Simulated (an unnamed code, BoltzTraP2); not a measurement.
# NaLaTe2 (invented, CuAu-ordered zincblende type): band edges, effective masses and transport

How do electrons and holes move in NaLaTe2 (invented, CuAu-ordered zincblende type)? Find the band edges, their curvature and the transport coefficients against doping.

Main program and level: unnamed code; DFT PBEsol, scalar-relativistic, plane waves, PAW.

Most raw output is cut from this account.

### 1. Starting point

It takes space group P-4m2 (No. 115, tetragonal). Conventional cell: a = 5.348 Å, b = 5.348 Å, c = 7.563 Å, α = 90.00°, β = 90.00°, γ = 90.00°. Na has 4 Te at 3.27 Å nearest. La has 4 Te at 3.27 Å nearest. Te has 2 Na at 3.27 Å and 2 La at 3.27 Å nearest. Farther neighbours and most contacts between anions are not listed.

### 2. A first look on a coarse mesh

A cheap first run: it tells metal from semiconductor and sets the mesh and the occupations of what follows.

input.yaml reads:

```yaml
crystal:
  lattice:
    - [5.34805, 0.0, 0.0]
    - [0.0, 5.34805, 0.0]
    - [0.0, 0.0, 7.56329]
  atoms:
    - { symbol: Na, position: [0.0, 0.0, 0.0] }
    - { symbol: La, position: [0.5, 0.5, 0.5] }
    - { symbol: Te, position: [0.0, 0.5, 0.25] }
    - { symbol: Te, position: [0.5, 0.0, 0.75] }
kpoints:
  mp_grid: { grid: [4, 4, 4] }
hamiltonian:
  xc: pbesol
scf:
  occupations: { method: gaussian, width: 0.1 }
output:
  forces: true
  stress: true
  eigenvalues: true
```

The run is started by

```bash
$ dft run input.yaml --threads 2 --pin off --max-ram 5120MiB --backend cpu --events-out ev --progress --plain --runs-dir out
```

The job ended after 1.6 s (2 threads of AMD EPYC 9R45, shared host; peak memory 0.53 GiB; 3.2 s of CPU time).

A gap read on the k-mesh alone can miss the band edges.

Numbers from this step:

```yaml
free_energy: -21443.8400 eV
pressure: -3.485 GPa
energy_per_atom: -5360.9600 eV
volume_per_atom: 54.08 Å³
vbm_k: 0, 0, -0.5
cbm_k: 0, 0, 0
gap_on_the_ground_state_mesh: 1.759 eV
direct_gap_on_the_ground_state_mesh: 1.843 eV
```

Force by atom:

```
atom  x (eV/Å)  y (eV/Å)  z (eV/Å)   size
 Na1     0.000     0.000     0.000  0.000
 La2     0.000     0.000     0.000  0.000
 Te3     0.000     0.000     0.758  0.758
 Te4     0.000     0.000    -0.758  0.758
```

The cell starts stretched (-3.5 GPa), and the mesh shows a gap of 1.76 eV.

### 3. Rough relaxation

The start is far from rest, so a rough relaxation on the coarse mesh comes first.

input.yaml: that of step 2 with these lines changed.

```diff
@@ -20 +20,6 @@
   eigenvalues: true
+relax:
+  adjacent_minimum: "off"
+  f_tol: 0.05
+  max_steps: 80
+  cell: { stress_tol: 0.5 }
```

Run time: 9.2 s. Hardware: 2 threads; peak memory 0.56 GiB.

Relaxation path:

```
step  energy less that of the first step (eV)  largest force component (eV/Å)  pressure (GPa)  volume (Å³)
   1                                   0.0000                          0.7582           -3.49       216.32
   2                                  -0.4144                          0.3983           -0.30       191.78
   3                                  -0.4765                          0.1306           -0.39       186.46
   4                                  -0.4928                          0.0202            0.19       177.74
  5*                                  -0.4910                          0.0200            0.19       177.74
```

Relaxation steps marked * repeat the geometry before them on a plane-wave basis chosen anew for their cell, so energy and pressure can jump there.

Forces are held to the 8 operations that the run works with; a distortion that breaks them can't arise in this run.

```
conventional cell, symmetrised  before  after   change
                         a (Å)   5.348  4.988   -6.7 %
                         b (Å)   5.348  4.988   -6.7 %
                         c (Å)   7.563  7.144   -5.5 %
              volume (Å³/atom)   54.08  44.43  -17.8 %
```

The atoms that moved most (Å, as changes of fractional coordinates times the final cell):

```
atom     dx     dy      dz  length
 Te4  0.000  0.000  -0.014   0.014
 Te3  0.000  0.000   0.014   0.014
```

The relaxed structure:

```cif
data_structure
_symmetry_space_group_name_H-M 'P 1'
_symmetry_Int_Tables_number 1
_cell_length_a 4.9880
_cell_length_b 4.9880
_cell_length_c 7.1438
_cell_angle_alpha 90.000
_cell_angle_beta 90.000
_cell_angle_gamma 90.000
_cell_volume 177.74
loop_
_atom_site_label
_atom_site_type_symbol
_atom_site_fract_x
_atom_site_fract_y
_atom_site_fract_z
_atom_site_occupancy
Na1 Na 0.00000 0.00000 0.00000 1
La2 La 0.50000 0.50000 0.50000 1
Te3 Te 0.00000 0.50000 0.25190 1
Te4 Te 0.50000 0.00000 0.74810 1
```

Numbers from this step:

```yaml
free_energy: -21444.3310 eV
pressure: 0.1896 GPa
energy_per_atom: -5361.0827 eV
volume_per_atom: 44.43 Å³
gap_on_the_ground_state_mesh: 2.126 eV
direct_gap_on_the_ground_state_mesh: 2.295 eV
```

The relaxation ends with a largest force component of 0.020 eV/Å and a pressure of 0.19 GPa.

### 4. Relaxation

Gaps and masses hang on the geometry, which is therefore relaxed at this level first.

input.yaml reads:

```yaml
crystal:
  lattice:
    - [4.9880041037, 0.0, 0.0]
    - [0.0, 4.9880041037, 0.0]
    - [0.0, 0.0, 7.1437826087]
  atoms:
    - { symbol: Na, position: [0.0, 0.0, 0.0] }
    - { symbol: La, position: [0.5, 0.5, 0.5] }
    - { symbol: Te, position: [0.0, 0.5, 0.2518994387] }
    - { symbol: Te, position: [0.5, 0.0, 0.7481005613] }
kpoints:
  mp_grid: { grid: [6, 6, 4] }
hamiltonian:
  xc: pbesol
scf:
  occupations: { method: gaussian, width: 0.02 }
output:
  forces: true
  stress: true
  eigenvalues: true
relax:
  adjacent_minimum: "off"
  f_tol: 0.005
  max_steps: 80
  cell: { stress_tol: 0.05 }
```

The job ended after 14 s (2 threads; peak memory 0.57 GiB; 27 s of CPU time).

Relaxation path:

```
step  energy less that of the first step (eV)  largest force component (eV/Å)  pressure (GPa)  volume (Å³)
   1                                   0.0000                          0.0213            0.19       177.74
   2                                  -0.0012                          0.0237            0.03       179.16
   3                                  -0.0013                          0.0182            0.03       179.81
   4                                  -0.0014                          0.0003            0.00       179.82
  5*                                  -0.0015                          0.0002            0.00       179.82
```

Relaxation steps marked * repeat the geometry before them on a plane-wave basis chosen anew for their cell, so energy and pressure can jump there.

The run keeps the 8 symmetry operations that it works with, so distortions that break them were not tested.

```
conventional cell, symmetrised  before  after  change
                         a (Å)   4.988  5.008  +0.4 %
                         b (Å)   4.988  5.008  +0.4 %
                         c (Å)   7.144  7.169  +0.3 %
              volume (Å³/atom)   44.43  44.96  +1.2 %
```

The atoms that moved most (Å, as changes of fractional coordinates times the final cell):

```
atom     dx     dy      dz  length
 Te3  0.000  0.000   0.015   0.015
 Te4  0.000  0.000  -0.015   0.015
```

Final coordinates:

```xyz
4
Lattice="5.0085 0.0000 0.0000 0.0000 5.0085 0.0000 0.0000 0.0000 7.1686" Properties=species:S:1:pos:R:3 pbc="T T T"
Na    0.0000    0.0000    0.0000
La    2.5042    2.5042    3.5843
Te    0.0000    2.5042    1.8210
Te    2.5042    0.0000    5.3476
```

Numbers from this step:

- free energy: -21444.3341 eV
- pressure: -0.001718 GPa
- energy per atom: -5361.0835 eV
- volume per atom: 44.96 Å³
- gap on the ground-state mesh: 2.130 eV
- direct gap on the ground-state mesh: 2.289 eV

The relaxation ends with a largest force component of 2.5e-4 eV/Å and a pressure of 0.00 GPa.

### 5. Tighter thresholds

The runs that follow take small differences, which need a base closer to rest than an ordinary relaxation gives.

input.yaml, the sections that differ from step 4:

```yaml
crystal:
  lattice:
    - [5.00846144, 0.0, 0.0]
    - [0.0, 5.00846144, 0.0]
    - [0.0, 0.0, 7.1685807815]
  atoms:
    - { symbol: Na, position: [0.0, 0.0, 0.0] }
    - { symbol: La, position: [0.5, 0.5, 0.5] }
    - { symbol: Te, position: [0.0, 0.5, 0.2540236538] }
    - { symbol: Te, position: [0.5, 0.0, 0.7459763462] }
scf:
  occupations: { method: fixed }
relax:
  adjacent_minimum: "off"
  f_tol: 0.001
  max_steps: 60
  cell: { stress_tol: 0.01 }
# kpoints, hamiltonian, output: as in step 4
```

Wall time 6 s (2 threads); peak memory 0.56 GiB.

Little changed from the start: no atom moved by 0.005 Å and no cell edge by 0.1 %.

### 6. Bands over the whole zone

Transport needs the bands over the whole zone. They are solved at fixed density on 12×12×8 points, with empty bands.

input.yaml, the sections that differ from step 5:

```yaml
kpoints:
  mp_grid: { grid: [6, 6, 4] }
  band_path:
    path:
      - [[0.0, 0.0, 0.0], [0.0, 0.5, 0.0], [0.5, 0.5, 0.0], [0.0, 0.0, 0.0], [0.0, 0.0, 0.5], [0.0, 0.5, 0.5], [0.5, 0.5, 0.5], [0.0, 0.0, 0.5]]
      - [[0.0, 0.5, 0.0], [0.0, 0.5, 0.5]]
      - [[0.5, 0.5, 0.0], [0.5, 0.5, 0.5]]
    npoints: 8
scf:
  occupations: { method: gaussian, width: 0.01 }
  n_extra_bands: 10
output:
  eigenvalues: true
  boltztrap: { nscf_kmesh: [12, 12, 8] }
checkpoint:
  read: start.run
  write: ck
  compress: false
  write_wavefunctions: false
  write_every: 100000
# crystal, hamiltonian: as in step 5
# relax: removed
```

Wall time 14 s (2 threads); peak memory 0.76 GiB; 27 s of CPU time.

Numbers from this step:

| Property | Result |
| --- | --- |
| free energy | -21444.3342 eV |

The electronic bands at the labelled points (eV, zero at the Fermi level of the run; v1 is the highest filled band, c1 the lowest empty one):

```
    point     v4     v3     v2     v1    c1    c2    c3    c4
        Γ  -2.01  -1.89  -1.22  -1.22  1.06  1.47  1.54  1.59
  halfway  -1.96  -1.90  -1.67  -1.30  1.32  1.49  1.53  1.55
        X  -2.09  -1.90  -1.52  -1.37  1.39  1.48  1.51  1.52
  halfway  -1.90  -1.64  -1.58  -1.40  1.38  1.38  1.54  1.54
        M  -1.53  -1.49  -1.49  -1.47  1.28  1.28  1.52  1.56
  halfway  -2.09  -1.85  -1.65  -1.39  1.34  1.48  1.54  1.55
        Γ  -2.01  -1.89  -1.22  -1.22  1.06  1.47  1.54  1.59
  halfway  -2.07  -2.04  -1.14  -1.14  1.22  1.47  1.54  1.59
        Z  -2.12  -2.12  -1.06  -1.06  1.33  1.49  1.54  1.58
  halfway  -2.03  -1.84  -1.47  -1.20  1.42  1.51  1.52  1.53
        R  -1.92  -1.89  -1.40  -1.36  1.46  1.49  1.51  1.52
  halfway  -1.94  -1.86  -1.73  -1.41  1.46  1.49  1.49  1.52
        A  -2.08  -1.85  -1.48  -1.48  1.42  1.42  1.50  1.51
  halfway  -2.03  -1.87  -1.65  -1.43  1.46  1.51  1.52  1.53
        Z  -2.12  -2.12  -1.06  -1.06  1.33  1.49  1.54  1.58
jump to X  -2.09  -1.90  -1.52  -1.37  1.39  1.48  1.51  1.52
  halfway  -1.97  -1.91  -1.46  -1.36  1.44  1.47  1.51  1.53
        R  -1.92  -1.89  -1.40  -1.36  1.46  1.49  1.51  1.52
jump to M  -1.53  -1.49  -1.49  -1.47  1.28  1.28  1.52  1.56
  halfway  -1.77  -1.63  -1.48  -1.48  1.33  1.33  1.51  1.57
        A  -2.08  -1.85  -1.48  -1.48  1.42  1.42  1.50  1.51
```

On this path the gap is indirect, 2.13 eV, with the valence top at Z and the conduction bottom at Γ. The least direct gap is 2.29 eV.

### 7. Search between mesh points

An extremum need not lie on a mesh point. Small steps around each candidate give slope and curvature, and a Newton step moves towards the true extremum.

input.yaml, the sections that differ from step 6:

```yaml
kpoints:
  mp_grid: { grid: [6, 6, 4] }
output:
  eigenvalues: true
  eigenstates:
    kpoints:
      - [0.416666667, 0.416666667, 0.0]
      - [0.458333333, 0.416666667, 0.0]
      - [0.416666667, 0.458333333, 0.0]
      - [0.416666667, 0.416666667, 0.05963725]
      - [0.446129449, 0.446129449, 0.0]
      - [0.446129449, 0.387203884, 0.0]
      - [0.446129449, 0.416666667, 0.042169904]
      - [0.446129449, 0.416666667, -0.042169904]
      [... 30 more points cut here ...]
# crystal, hamiltonian, scf, checkpoint: as in step 6
```

It took 4.9 s on 2 threads; peak memory 0.53 GiB; 9.7 s of CPU time.

### 8. Locating the extrema

input.yaml, the sections that differ from step 7:

```yaml
output:
  eigenvalues: true
  eigenstates:
    kpoints:
      - [0.375250194, 0.375250194, 0.0]
      - [0.389139083, 0.375250194, 0.0]
      - [0.375250194, 0.389139083, 0.0]
      - [0.375250194, 0.375250194, 0.019879083]
      - [0.385071122, 0.385071122, 0.0]
      - [0.385071122, 0.365429267, 0.0]
      - [0.385071122, 0.375250194, 0.014056635]
      - [0.385071122, 0.375250194, -0.014056635]
      [... 30 more points cut here ...]
# crystal, kpoints, hamiltonian, scf, checkpoint: as in step 7
```

Elapsed: 4.8 s, on 2 threads; peak memory 0.53 GiB.

### 9. Curvature at the band edges

Central differences along 13 directions give the curvature at each extremum. Two step lengths are used, which the caption names.

input.yaml, the sections that differ from step 8:

```yaml
output:
  eigenvalues: true
  eigenstates:
    kpoints:
      - [0.0, 0.0, 0.0]
      - [0.006376971, 0.0, 0.0]
      - [0.0, 0.006376971, 0.0]
      - [0.0, 0.0, 0.009127321]
      - [0.0045092, 0.0045092, 0.0]
      - [0.0045092, -0.0045092, 0.0]
      - [0.0045092, 0.0, 0.00645399]
      - [0.0045092, 0.0, -0.00645399]
      [... 204 more points cut here ...]
# crystal, kpoints, hamiltonian, scf, checkpoint: as in step 8
```

Elapsed: 16 s, on 2 threads; peak memory 0.93 GiB; 31 s of CPU time.

This step gave:

```yaml
gap: 2.130 eV
least_direct_gap_at_the_extrema: 2.289 eV
```

Principal masses from central differences at 0.008 and 0.03 1/Å; none where several bands meet, where no mass tensor could be fitted or where the gap at the point is too small for a parabola. Band extrema:

```
      band     point      k1      k2    k3  valleys in the zone  degeneracy  E - E_VBM (eV)  direct gap there (eV)  m1 (m_e)  m2 (m_e)  m3 (m_e)  DOS mass of one valley (m_e)  conductivity mass (m_e)  non-parabolicity (1/eV)
conduction         Γ       0       0     0                    1           1            2.13                  2.289     0.635     0.635     0.887                          0.71                    0.701                        -
conduction  Γ-M 0.77   0.384   0.384     0                    4           1           2.307                  2.624     0.922      1.55      1.88                          1.39                     1.32                        -
   valence         Z       0       0  -0.5                    1           2               0                    2.4         -         -         -                             -                        -                        -
   valence  Γ-M 0.68  0.3396  0.3396     0                    4           1         -0.3077                   2.63      1.98      2.64      3.08                          2.52                     2.48                        -
```

Cartesian directions of the cell. Directional masses, by row:

```
      band     point  branch from the edge  offset from the edge (eV)  m along 100 (m_e)  m along 010 (m_e)  m along 001 (m_e)  m along 110 (m_e)  m along 101 (m_e)  m along 011 (m_e)  m along 111 (m_e)
conduction         Γ                     1                          0              0.636              0.636              0.889              0.634               0.74               0.74              0.701
conduction  Γ-M 0.77                     1                          0               1.16               1.16               1.88               1.54               1.43               1.43               1.64
conduction  Γ-M 0.77                     2                     0.1113               8.38               8.38               5.28               5.56               6.44               6.44               5.46
   valence         Z                     1                          0               2.24               2.24               2.05               1.38               2.14               2.14               1.55
   valence         Z                     2                          0              0.565              0.565               2.05              0.672              0.885              0.885              0.864
   valence  Γ-M 0.68                     1                          0               2.83               2.83               1.97               2.65               2.33               2.33               2.38
```

Band alignment, in eV, zero at the valence-band maximum:

```
                     energy (eV)
       conduction Γ         2.13
conduction Γ-M 0.77         2.31
conduction Γ-M 0.77         2.42
          valence Z         0.00
          valence Z         0.00
   valence Γ-M 0.68        -0.31
```

The refined gap is 2.130 eV, within a few meV of the value on the ground-state mesh. Spin–orbit coupling is left out, and with these heavy atoms it can move the edges and change the masses.

(Part 1 of 3 ends here.)

[Launcher and loader lines and one remark on files are left out of these logs.]

[Logs are printed without paths, hosts, clocks, repeated set-up lines and the standing remarks that a program may print on its own settings, such as how far it seeks lower states.]

[Hosts, paths, dates, database ids (printed as entryN), source tags and the programs' standing remarks are cut or masked in the printed files.]
